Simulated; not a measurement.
## Dielectric response of CaO (110) films

Aim: the electronic and static ε of rocksalt CaO (110) from films of several thicknesses in a field.

Calculated with an electronic-structure code; plane-wave DFT, PBE, built-in PAW, in the first sound run; inputs show where later runs differ.

Report form: the programs' logs are mostly left out.

### Step 1. The structure

The cell holds 10 atoms: 5 Ca and 5 O. Its edges and angles: a = 3.401 Å, b = 4.810 Å, c = 24.802 Å, α = 90.0°, β = 90.0°, γ = 90.0°. It derives from CaO (rocksalt CaO). Vacuum lies along c.

### Step 2. Relaxation, 10 atoms, units 5

The structure is relaxed first, because levels and dipoles at a surface follow the positions of the outer atoms.

input.yaml reads:

```yaml
crystal:
  lattice:
    - [3.40118362, 0.0, 0.0]
    - [0.0, 4.81, 0.0]
    - [0.0, 0.0, 24.802367235]
  atoms:
    - { symbol: Ca, position: [0.5, 0.5, 0.3628685889] }
    - { symbol: O, position: [0.5, 0.0, 0.3628685889] }
    - { symbol: Ca, position: [0.0, 0.0, 0.4314342945] }
    - { symbol: O, position: [0.0, 0.5, 0.4314342945] }
    - { symbol: Ca, position: [0.5, 0.5, 0.5] }
    - { symbol: O, position: [0.5, 0.0, 0.5] }
    - { symbol: Ca, position: [0.0, 0.0, 0.5685657055] }
    - { symbol: O, position: [0.0, 0.5, 0.5685657055] }
    - { symbol: Ca, position: [0.5, 0.5, 0.6371314111] }
    - { symbol: O, position: [0.5, 0.0, 0.6371314111] }
kpoints:
  mp_grid: { grid: [8, 6, 1] }
hamiltonian:
  xc: pbe
scf:
  occupations: { method: fixed }
  convergence: { dr2_threshold: 1.0e-09 }
efield:
  axis: 3
  dipole_correction: true
  ramp_position: 0.97
  ramp_width: 0.06
relax:
  f_tol: 0.003
  max_steps: 100
output:
  write_potential: true
  write_density: true
  volumetric_format: npy
```

The run is started by

```sh
$ dft run input.yaml --threads 8 --pin off --max-ram 12288MiB --backend cpu --events-out ev --progress --plain --runs-dir out
```

It took 22 s on 8 threads of Arm Neoverse V2, shared host; peak memory 1.2 GiB.

Relaxation path:

```
step  energy less that of the first step (eV)  largest force component (eV/Å)
   1                                   0.0000                          0.9321
   2                                  -0.2438                          0.2871
   3                                  -0.2524                          0.2268
   4                                  -0.2669                          0.0242
   5                                  -0.2670                          0.0109
   6                                  -0.2670                          0.0008
```

The run keeps the 4 symmetry operations that it works with, so distortions that break them were not tested.

The atoms that moved most (Å):

```
atom     dx     dy      dz  length
  O2  0.000  0.000   0.111   0.111
 O10  0.000  0.000  -0.111   0.111
 Ca9  0.000  0.000  -0.089   0.089
 Ca1  0.000  0.000   0.089   0.089
  O8  0.000  0.000   0.079   0.079
  O4  0.000  0.000  -0.079   0.079
 Ca7  0.000  0.000   0.072   0.072
 Ca3  0.000  0.000  -0.072   0.072
```

Final coordinates:

```cif
data_structure
_symmetry_space_group_name_H-M 'P 1'
_symmetry_Int_Tables_number 1
_cell_length_a 3.4012
_cell_length_b 4.8100
_cell_length_c 24.8024
_cell_angle_alpha 90.000
_cell_angle_beta 90.000
_cell_angle_gamma 90.000
_cell_volume 405.76
loop_
_atom_site_label
_atom_site_type_symbol
_atom_site_fract_x
_atom_site_fract_y
_atom_site_fract_z
_atom_site_occupancy
Ca1 Ca 0.50000 0.50000 0.36647 1
O2 O 0.50000 0.00000 0.36733 1
Ca3 Ca 0.00000 0.00000 0.42854 1
O4 O 0.00000 0.50000 0.42825 1
Ca5 Ca 0.50000 0.50000 0.50000 1
O6 O 0.50000 0.00000 0.50000 1
Ca7 Ca 0.00000 0.00000 0.57146 1
O8 O 0.00000 0.50000 0.57175 1
Ca9 Ca 0.50000 0.50000 0.63353 1
O10 O 0.50000 0.00000 0.63267 1
```

Numbers from this step:

```
gap on the k-mesh             : 2.008 eV
dipole along the normal       : 3.51e-9 e·Å
ionisation energy, upper face : 3.520 eV
electron affinity, upper face : 1.513 eV
```

Running mean over 1.701 Å of the planar mean; the ramp of the sawtooth is left out. Table of electron's electrostatic potential energy less the highest filled level by z:

z (Å), electron's electrostatic potential energy less the highest filled level (eV) and a bar from the least value:
```
      3.5       3.52 ##############################
      4.0       3.52 ##############################
      4.5       3.52 ##############################
      5.0       3.52 ##############################
      5.5       3.51 ##############################
      6.0       3.50 ##############################
      6.5       3.46 ##############################
      7.0       3.34 #############################
      7.5       2.88 ############################
      8.0       1.00 ######################
      8.5      -2.25 ###########
      9.0      -4.24 #####
      9.5      -5.27 #
     10.0      -5.59 
     10.5      -4.90 ##
     11.0      -4.39 ####
     11.5      -4.14 #####
     12.0      -4.37 ####
     12.5      -4.52 ####
     13.0      -4.24 #####
     13.5      -4.18 #####
     14.0      -4.57 ###
     14.5      -5.22 #
     15.0      -5.62 
     15.5      -4.87 ##
     16.0      -3.70 ######
     16.5      -0.98 ###############
     17.0       2.00 #########################
     17.5       3.15 #############################
     18.0       3.41 ##############################
     18.5       3.48 ##############################
     19.0       3.51 ##############################
     19.5       3.52 ##############################
     20.0       3.52 ##############################
     20.5       3.52 ##############################
     21.0       3.52 ##############################
     21.5       3.52 ##############################
```

The relaxation took 6 steps and lowered the energy by 0.27 eV; the largest force on the free atoms ends at 7.8e-4 eV/Å.

The gap is 2.01 eV, with the valence edge 3.52 eV and the conduction edge 1.51 eV under the upper vacuum level.

### Step 3. Single point on the relaxed film, 10 atoms, units 5

The film was relaxed beforehand; a single point on the relaxed positions gives its levels and potential.

input.yaml, the sections that differ from step 2:

```yaml
crystal:
  lattice:
    - [3.40118362, 0.0, 0.0]
    - [0.0, 4.81, 0.0]
    - [0.0, 0.0, 24.802367235]
  atoms:
    - { symbol: Ca, position: [0.5, 0.5, 0.3664714463] }
    - { symbol: O, position: [0.5, 0.0, 0.3673303843] }
    - { symbol: Ca, position: [0.0, 0.0, 0.4285392016] }
    - { symbol: O, position: [0.0, 0.5, 0.4282478797] }
    - { symbol: Ca, position: [0.5, 0.5, 0.5000000001] }
    - { symbol: O, position: [0.5, 0.0, 0.4999999998] }
    - { symbol: Ca, position: [0.0, 0.0, 0.5714607986] }
    - { symbol: O, position: [0.0, 0.5, 0.5717521205] }
    - { symbol: Ca, position: [0.5, 0.5, 0.6335285531] }
    - { symbol: O, position: [0.5, 0.0, 0.6326696159] }
output:
  eigenvalues: true
  write_potential: true
  write_density: true
  volumetric_format: npy
# kpoints, hamiltonian, scf, efield: as in step 2
# relax: removed
```

Run time: 6 s. Hardware: 8 threads; peak memory 1.2 GiB; 46 s of CPU time.

This step gave:

- gap on the k-mesh: 2.006 eV
- dipole along the normal: 2.35e-7 e·Å
- ionisation energy, upper face: 3.521 eV
- electron affinity, upper face: 1.515 eV

Running mean over 1.701 Å of the planar mean; the ramp of the sawtooth is left out. Electron's electrostatic potential energy less the highest filled level against z:

```
z (Å)  electron's electrostatic potential energy less the highest filled level (eV)
  3.5                                                                          3.52
  4.0                                                                          3.52
  4.5                                                                          3.52
  5.0                                                                          3.52
  5.5                                                                          3.51
  6.0                                                                          3.50
  6.5                                                                          3.46
  7.0                                                                          3.34
  7.5                                                                          2.88
  8.0                                                                          1.00
  8.5                                                                         -2.25
  9.0                                                                         -4.24
  9.5                                                                         -5.27
 10.0                                                                         -5.59
 10.5                                                                         -4.90
 11.0                                                                         -4.39
 11.5                                                                         -4.14
 12.0                                                                         -4.37
 12.5                                                                         -4.52
 13.0                                                                         -4.24
 13.5                                                                         -4.18
 14.0                                                                         -4.57
 14.5                                                                         -5.22
 15.0                                                                         -5.62
 15.5                                                                         -4.87
 16.0                                                                         -3.70
 16.5                                                                        -0.982
 17.0                                                                          2.00
 17.5                                                                          3.15
 18.0                                                                          3.41
 18.5                                                                          3.48
 19.0                                                                          3.51
 19.5                                                                          3.52
 20.0                                                                          3.52
 20.5                                                                          3.52
 21.0                                                                          3.52
 21.5                                                                          3.52
```

The gap is 2.01 eV, with the valence edge 3.52 eV and the conduction edge 1.52 eV under the upper vacuum level.

### Step 4. Single point, 10 atoms, units 5, field 0.05 V/Å

A sawtooth potential applies the field, turning back in the middle of the vacuum. With the dipole correction the typed value is the field outside the slab. The induced dipole is small, so the SCF threshold is tight.

Edit input.yaml of step 3 so:

```diff
@@ -22,3 +22,3 @@
   occupations: { method: fixed }
-  convergence: { dr2_threshold: 1.0e-09 }
+  convergence: { dr2_threshold: 1.0e-10 }
 efield:
@@ -28,4 +28,4 @@
   ramp_width: 0.06
+  amplitude: 0.05
 output:
-  eigenvalues: true
   write_potential: true
```

Wall time 7.2 s (8 threads); peak memory 1.2 GiB.

This step gave:

| Quantity | Value |
| --- | --- |
| gap on the k-mesh | 1.959 eV |
| dipole along the normal | 0.03385 e·Å |

The dipole is 0.0339 e·Å, and the gap on the mesh 1.959 eV.

### Step 5. Atoms held, 10 atoms, units 5, field -0.05 V/Å

Edit input.yaml of step 4 so:

```diff
@@ -28,3 +28,3 @@
   ramp_width: 0.06
-  amplitude: 0.05
+  amplitude: -0.05
 output:
```

It took 7.3 s on 8 threads; peak memory 1.2 GiB; 55 s of CPU time.

The dipole is -0.0339 e·Å, and the gap on the mesh 1.959 eV.

### Step 6. Response with the atoms held, 10 atoms, units 5

This step: plane-wave DFT, PBE, built-in PAW; response to a field along the normal, atoms held.

The two fields give this film's response with the atoms held: the electronic part.

Numbers from this step:

```yaml
equivalent_conductor_thickness_p_eps_0ae: 7.488 Å
distance_between_the_outer_atoms: 6.624 Å
thickness: 8.503 Å
```

Local field over the applied field, running mean. From the potentials at -0.05 and 0.05 V/Å; running mean over 1.701 Å, taken twice. Table of local field over applied field by z:

```
z (Å)  local field over applied field
    5                           0.989
    6                           0.946
    7                           0.798
    8                           0.502
    9                           0.240
   10                           0.192
   11                           0.251
   12                           0.270
   13                           0.270
   14                           0.240
   15                           0.186
   16                           0.276
   17                           0.566
   18                           0.840
   19                           0.960
   20                           0.992
```

The induced electron density oscillates, so the rows of the table below give means over windows of 1 Å about each position, cut where the curve ends. Its maxima inside the range that stand out by 2 % of the span (Å: e/Å³ per V/Å): 8.1: 0.00282, 9.2: 0.00119, 10.1: -3.5e-4, 10.7: -3.8e-4, 11.8: 0.00104, 12.5: 2.0e-4, 13.6: 8.5e-4, 14.3: 7.6e-4, 15.2: 7.8e-4, 16.0: -2.5e-4. Its minima: 8.8: 2.5e-4, 9.6: -7.8e-4, 10.5: -7.6e-4, 11.2: -8.5e-4, 12.3: -2.0e-4, 13.0: -0.00104, 14.1: 3.8e-4, 14.7: 3.5e-4, 15.6: -0.00119, 16.7: -0.00282.

Electrons, planar mean, per unit field. The induced electron density by z; means over each step:

```
z (Å)  induced electron density (e/Å³ per V/Å)
    5                                   6.5e-5
    6                                   3.1e-4
    7                                  0.00118
    8                                  0.00250
    9                                   8.1e-4
   10                                  -5.7e-4
   11                                  -5.3e-4
   12                                   4.1e-4
   13                                  -3.8e-4
   14                                   6.2e-4
   15                                   3.9e-4
   16                                 -0.00124
   17                                 -0.00237
   18                                  -9.3e-4
   19                                  -2.3e-4
   20                                  -4.7e-5
```

By hand: between -0.05 and 0.05 V/Å the dipole changes by 0.06770 e·Å, a slope of 0.6770 e·Å²/V. A perfect conductor of thickness t has p = ε₀AEt, so t = 180.95 × 0.6770 / 16.360 = 7.49 Å (e/ε₀ = 180.95 V·Å, A in Å²).

The induced dipole is that of a conductor 7.49 Å thick.

### Step 7. Field on, atoms free, 10 atoms, field 0.05 V/Å

This step: plane-wave DFT, PBE, built-in PAW.

Now the atoms may follow the field. A weak field makes forces of meV/Å to tens of meV/Å, so the force tolerance is set well below the usual one.

Edit input.yaml of step 5 so:

```diff
@@ -28,3 +28,6 @@
   ramp_width: 0.06
-  amplitude: -0.05
+  amplitude: 0.05
+relax:
+  f_tol: 0.0006
+  max_steps: 70
 output:
```

It took 19 s on 8 threads; peak memory 1.2 GiB.

Hardly anything moved in the relaxation; the energy changed by under 0.2 meV an atom.

Numbers from this step:

```yaml
gap_on_the_k_mesh: 1.994 eV
dipole_along_the_normal: 0.04236 e·Å
```

The relaxation took 5 steps and lowered the energy by 2.1e-4 eV; the largest force on the free atoms ends at 3.3e-4 eV/Å.

The dipole is 0.0424 e·Å, and the gap on the mesh 1.994 eV.

### Step 8. Field on, atoms free, 10 atoms, field -0.05 V/Å

The opposite sign, again from the field-free geometry; the difference of the two cancels what relaxes without a field.

Edit input.yaml of step 7 so:

```diff
@@ -28,3 +28,3 @@
   ramp_width: 0.06
-  amplitude: 0.05
+  amplitude: -0.05
 relax:
```

It took 19 s on 8 threads; peak memory 1.2 GiB; 2.5 min of CPU time.

Hardly anything moved in the relaxation; the energy changed by under 0.2 meV an atom.

The relaxation took 5 steps and lowered the energy by 2.1e-4 eV; the largest force on the free atoms ends at 3.3e-4 eV/Å.

The dipole is -0.0424 e·Å, and the gap on the mesh 1.994 eV.

### Step 9. Response with the atoms relaxed, 10 atoms, units 5

This step: plane-wave DFT, PBE, built-in PAW; response to a field along the normal, atoms relaxed.

The two relaxed runs give the static response.

Numbers from this step:

```yaml
equivalent_conductor_thickness_p_eps_0ae: 9.371 Å
```

Local field over the applied field, running mean. From the potentials at -0.05 and 0.05 V/Å; running mean over 1.701 Å, taken twice. Local field over applied field against z:

```
z (Å)  local field over applied field
  4.5                           0.996
  5.0                           0.990
  5.5                           0.978
  6.0                           0.953
  6.5                           0.906
  7.0                           0.802
  7.5                           0.608
  8.0                           0.352
  8.5                          0.0716
  9.0                         -0.0691
  9.5                         -0.0842
 10.0                          0.0411
 10.5                           0.147
 11.0                           0.175
 11.5                           0.101
 12.0                         -0.0190
 12.5                         -0.0386
 13.0                          0.0130
 13.5                           0.150
 14.0                           0.172
 14.5                           0.118
 15.0                         -0.0261
 15.5                         -0.0927
 16.0                         -0.0304
 16.5                           0.173
 17.0                           0.458
 17.5                           0.694
 18.0                           0.856
 18.5                           0.928
 19.0                           0.965
 19.5                           0.984
 20.0                           0.993
 20.5                           0.997
```

The induced dipole is that of a conductor 9.37 Å thick.

### Step 10. Relaxation, 16 atoms, units 8

This step: plane-wave DFT, PBE, built-in PAW.

System of this step: CaO (110), 8 units. The cell holds 16 atoms: 8 Ca and 8 O. Cell: a = 3.401 Å, b = 4.810 Å, c = 29.904 Å, α = 90.0°, β = 90.0°, γ = 90.0°. It derives from CaO (rocksalt CaO). Vacuum lies along c.

The next thickness, treated alike, so that differences show the interior and the faces cancel.

input.yaml reads:

```yaml
crystal:
  lattice:
    - [3.40118362, 0.0, 0.0]
    - [0.0, 4.81, 0.0]
    - [0.0, 0.0, 29.9041426613]
  atoms:
    - { symbol: Ca, position: [0.5, 0.5, 0.3009616461] }
    - { symbol: O, position: [0.5, 0.0, 0.3009616461] }
    - { symbol: Ca, position: [0.0, 0.0, 0.3578297472] }
    - { symbol: O, position: [0.0, 0.5, 0.3578297472] }
    - { symbol: Ca, position: [0.5, 0.5, 0.4146978483] }
    - { symbol: O, position: [0.5, 0.0, 0.4146978483] }
    - { symbol: Ca, position: [0.0, 0.0, 0.4715659494] }
    - { symbol: O, position: [0.0, 0.5, 0.4715659494] }
    - { symbol: Ca, position: [0.5, 0.5, 0.5284340506] }
    - { symbol: O, position: [0.5, 0.0, 0.5284340506] }
    - { symbol: Ca, position: [0.0, 0.0, 0.5853021517] }
    - { symbol: O, position: [0.0, 0.5, 0.5853021517] }
    - { symbol: Ca, position: [0.5, 0.5, 0.6421702528] }
    - { symbol: O, position: [0.5, 0.0, 0.6421702528] }
    - { symbol: Ca, position: [0.0, 0.0, 0.6990383539] }
    - { symbol: O, position: [0.0, 0.5, 0.6990383539] }
kpoints:
  mp_grid: { grid: [8, 6, 1] }
hamiltonian:
  xc: pbe
scf:
  occupations: { method: fixed }
  convergence: { dr2_threshold: 1.0e-09 }
efield:
  axis: 3
  dipole_correction: true
  ramp_position: 0.97
  ramp_width: 0.06
relax:
  f_tol: 0.003
  max_steps: 100
output:
  write_potential: true
  write_density: true
  volumetric_format: npy
```

It took 47 s on 8 threads; peak memory 1.9 GiB; 6.2 min of CPU time.

Relaxation path:

```
step  energy less that of the first step (eV)  largest force component (eV/Å)
   1                                   0.0000                          0.9682
   2                                  -0.2800                          0.4092
   3                                  -0.3188                          0.2378
   4                                  -0.3357                          0.0723
   5                                  -0.3367                          0.0460
   6                                  -0.3371                          0.0010
```

Forces are held to the 4 operations that the run works with; a distortion that breaks them can't arise in this run.

The atoms that moved most (Å):

```
atom     dx     dy      dz  length
  O4  0.000  0.000  -0.122   0.122
 O14  0.000  0.000   0.122   0.122
 O16  0.000  0.000  -0.103   0.103
  O2  0.000  0.000   0.103   0.103
 Ca3  0.000  0.000  -0.101   0.101
Ca13  0.000  0.000   0.101   0.101
 Ca1  0.000  0.000   0.071   0.071
Ca15  0.000  0.000  -0.071   0.071
```

The relaxation took 6 steps and lowered the energy by 0.34 eV; the largest force on the free atoms ends at 9.8e-4 eV/Å.

The gap is 2.24 eV, with the valence edge 3.64 eV and the conduction edge 1.40 eV under the upper vacuum level.

[end of part 1 of 3]

[Logs are printed without paths, hosts, clocks, repeated set-up lines and the standing remarks that a program may print on its own settings, such as how far it seeks lower states.]

[Hosts, paths, dates, database ids (printed as entryN), source tags and the programs' standing remarks are cut or masked in the printed files.]

[Maps of the electrostatic potential energy from the program leave out the sawtooth potential of an applied field or a dipole correction, so their vacuum need not be flat; planar profiles and work functions include it.]
